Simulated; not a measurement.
# What ScAs (model cell, started as CsCl type) distorts into, part 3 of 3

Which phase does ScAs (model cell, started as CsCl type) fall into along its unstable mode, and how much energy does it gain?

DFT PBE, scalar-relativistic, plane waves, PAW; PAW set soft_1.

So far. Step 5 (Energy along the mode, all amplitudes (two of the runs …): The lowest of the steps tried is at 0.32 Å, 41.7 meV/atom below the parent; the bottom of the well need not coincide with a step. Step 7 (The new phase in its own primitive cell): The largest force component left is 0.10 meV/Å and the pressure is -0.001 GPa, within the tolerances set. The cell now holds 19.85 Å³/atom. The relaxed cell has a = 5.015, c = 3.157 Å (conventional setting).

The structure was built from a prototype and need not be the compound's stable phase.

## (8) Modes of the new phase, k-mesh 8×8×14

A relaxed structure may still be a saddle point, so its zone-centre modes are computed. No field response is asked, since the mesh shows no gap.

input.yaml

```yaml
crystal:
  lattice:
    - [5.0147448121, 0.0, 0.0]
    - [0.0, 5.0147448121, 0.0]
    - [0.0, 0.0, 3.1574354492]
  atoms:
    - { symbol: Sc, position: [0.5, 0.5, 0.0] }
    - { symbol: Sc, position: [0.0, 0.0, 0.0] }
    - { symbol: As, position: [0.0, 0.5, 0.3656012405] }
    - { symbol: As, position: [0.5, 0.0, 0.6343987595] }
kpoints:
  mp_grid: { grid: [8, 8, 14] }
hamiltonian:
  xc: pbe
  pseudopotentials: { kind: paw, paw: { folder: soft_1 } }
scf:
  occupations: { method: methfessel_paxton, width: 0.2 }
output:
  eigenvalues: true
phonons:
  method: dfpt
```

On the command line:

```
> dft run input.yaml --threads 4 --pin off --max-ram 10240MiB --backend cpu --events-out ev --progress --plain --runs-dir out
```

Numbers of over 12 decimals in the logs are rounded to 6 here.

Output:

```text
zone centre: on kpoints.mp_grid the ground state, and the responses unless they are solved on pairs of k-points, stand on 200 of the mesh's 896 k-points, reduced under 4 symmetry operations, with k and −k counted as one. Each operation leaves every solved displacement unchanged or reverses it
[...]
Crystal: 4 atoms, lattice volume = 79.402 Å³
Basis set: ecut = 420 eV, 1543 PW (Γ), exchange–correlation on 72×72×48 points (8 copies of the dense FFT grid, shifted against one another)
Bands: 32, of which v1, the nominal top of the filled ones, is band 26 counted from 1 (25 counted from 0)
Symmetry: 16 space group operations
k-points: 200 of 896 (irreducible under 4 space group operations, time reversal used)
[...]
SCF iter   1: F=—  HF=-13988.641270 eV  |F-HF|=—  |Δ(HF+E_count)|=         —  Δρ=5.40e-2  dr2=3.91e0  ethr=3.10e-3  ⟨swp⟩=5.1  Hψ=20888  notcnv=0
[...]
SCF iter  12: F=-13987.750129 eV  HF=-13987.750129 eV  |F-HF|=0.00e0  |Δ(HF+E_count)|=  3.64e-12  S|Δr|=    0.00e0  Δρ=6.40e-8  dr2=1.94e-12  ethr=1.00e-12  ⟨swp⟩=6.6  Hψ=27419  notcnv=0
[...]
SCF 1 converged in 12 iterations: F = -13987.750129 eV  dr2 = 1.94e-12
[...]
DFPT response loops at Γ: preconditioner auto → Kerker (q_TF=auto, 2.542 Å⁻¹) (partly filled bands, converged f_vac=0.000); β = 1.00, the filter's whole step (`scf.mixing.beta` (0.50) is not read by the response loops under this deck's `scf.mixing.preconditioner`; to damp them name `kerker` or `kerker_dos`, under which they read `scf.mixing.beta`, and type it under 1.00, their step now; both keys bind the ground state too); Broyden in place of MSR1
SCF converged after 12 iterations
[...]
Free energy (F): -13987.750129 eV
[...]
Internal energy: -13987.752385 eV  (E = F + TS)
E sigma→0 (E₀):  -13987.750693 eV
Entropy (-TS):   0.002256 eV (0.564 meV/atom)
Fermi energy:    11.691793 eV
[...]
--- Band table (eV; the first three rows and the last of 200) ---
  k-point 0: bands = [... 22 lower, 10.5857, 10.7670, 10.9054, 10.9461, 10.9461, 13.3879, 13.6217, 14.0389, ... 2 higher]
  k-point 1: bands = [... 22 lower, 10.5020, 10.8937, 10.9230, 10.9230, 10.9469, 12.9254, 13.6363, 13.9110, ... 2 higher]
  k-point 2: bands = [... 22 lower, 10.0811, 10.8556, 10.8556, 11.0671, 11.2662, 11.8887, 13.2795, 13.6780, ... 2 higher]
  k-point 199: bands = [... 22 lower, 8.5685, 8.5685, 9.9354, 9.9354, 12.7360, 12.7360, 12.8449, 12.8449, ... 2 higher]
--- Phonons (Γ-DFPT): 4 representative perturbations + reference, on 200 of 896 k-points (Σ response iterations 12) ---
  k mesh reduced under 4 symmetry operations, with k and −k counted as one. Each operation leaves every solved displacement unchanged or reverses it
  ASR residual: 1.174e-5 → 0.000e0 eV/Å²; symmetrization residual: 1.031e-6 eV/Å²
  ASR residual per site (eV/Å²): 1.17e-5 1.17e-5 7.30e-6 7.30e-6
  Γ frequencies (cm⁻¹): 0.00 0.00 0.00 42.50 93.74 111.43 111.43 136.43 190.56 190.56 222.63 222.63
  non-analytic LO–TO correction: not included (Born effective charges unavailable; polar crystals: no LO–TO splitting at Γ)
```

It took 58 s on 4 threads of Arm Neoverse V2, shared host; peak memory 2 GiB.

This step gave:

```
sum-rule residual before enforcement                    : 1.17e-5 eV/Å²
point group                                             : 4/mmm
highest optical mode at the zone centre (no LO-TO term) : 222.6 cm⁻¹
lowest optical zone-centre mode                         : 42.5 cm⁻¹
```

Patterns of degenerate modes are one choice out of their space. The modes at Γ (shares of kinetic energy by element, %):

```
mode  frequency (cm⁻¹)  symmetry  Sc %  As %
   1               0.0  acoustic    38    62
   2               0.0  acoustic    37    63
   3               0.0  acoustic    38    62
   4              42.5       B1g   100     0
   5              93.7       A1g     0   100
   6             111.4        Eg    27    73
   7             111.4        Eg    27    73
   8             136.4       A2u    62    38
   9             190.6        Eu    62    38
  10             190.6        Eu    62    38
  11             222.6        Eg    73    27
  12             222.6        Eg    73    27
```

Displacements in mode 4 (42.5 cm⁻¹), the largest set to 1:
```
Sc1  0.00  0.00 -1.00
Sc2  0.00  0.00  1.00
As3  0.00  0.00  0.00
As4  0.00  0.00  0.00
```

Displacements in mode 9 (190.6 cm⁻¹), the largest set to 1:
```
Sc1  0.00  1.00  0.00
Sc2  0.00  1.00  0.00
As3  0.00 -0.60  0.00
As4  0.00 -0.60  0.00
```

Before it was imposed, the acoustic sum rule was missed by 1.2e-5 eV/Å². Small misses are needed for a sound result but don't prove that mesh and cutoff are converged. The lowest optical mode is real, 42.5 cm⁻¹.

## (9) The phases reached

The phases reached along the modes that were followed are set side by side.

Energies are those of the first relaxation, on the mesh of the frozen mode; space group, volume and gap are those of the last relaxation. Phases, by row:

```
                mode frozen in  space group  energy from parent (meV/atom)  volume (Å³/atom)  gap on mesh (eV)  lowest zone-centre optical mode (cm⁻¹)  largest shift (Å)
                        parent        Pm-3m                              0             19.48                 0                                       –                  –
   q = (0, 0, -0.5), 139i cm⁻¹     P6_3/mmc                         -319.6             20.51                 0                                   163.2              1.154
   q = (0, 0, -0.5), 139i cm⁻¹         Pmma                         -58.12             19.81                 0                                   -38.8              0.439
   q = (0, 0, -0.5), 139i cm⁻¹     P6_3/mmc                         -319.6             20.51                 0                                   163.2              1.154
q = (0, -0.5, -0.5), 139i cm⁻¹       P4/nmm                         -68.29             19.85                 0                                    42.5              0.431
```

## (10) Results

```
unstable mode of the parent                                                      : q = (0, -0.5, -0.5), 139i cm⁻¹
depth at the lowest point sampled                                                : 41.7 meV/atom
largest atomic shift at that point                                               : 0.32 Å
space group reached (within 0.01 Å)                                              : P4/nmm
energy gained over the parent (first relaxation, on the mesh of the frozen mode) : 68.3 meV/atom
volume per atom, phase reached                                                   : 19.9 Å³
lowest optical zone-centre mode, phase reached                                   : 42.5 cm⁻¹
highest optical mode at the zone centre (no LO-TO term), phase reached           : 223 cm⁻¹
```

Along this mode the structure falls into P4/nmm, 68.3 meV/atom below the parent. At the parent's cell the well is 41.71 meV/atom deep on the steps tried, with its lowest point at a shift of 0.32 Å. Relaxing atoms and cell changes the gain by +26.58 meV/atom against the lowest step (energies at zero smearing). The new phase has no imaginary mode at the zone centre of its cell; other wavevectors were not checked. Of the 4 patterns followed to their end from this parent, this one ends 251 meV/atom above the lowest, P6_3/mmc. Each path keeps the symmetry of its pattern, so a lower phase may lie along a pattern not tried. With no gap, or one that is small against the smearing, the frequencies hang on the k mesh and the smearing, most of all near Kohn anomalies. The starting cell was built on a prototype and not taken from a measurement, so the phase need not exist.

[Logs are printed without paths, hosts, clocks, repeated set-up lines and the standing remarks that a program may print on its own settings, such as how far it seeks lower states.]

[Hosts, paths, dates, database ids (printed as entryN), source tags and the programs' standing remarks are cut or masked in the printed files.]
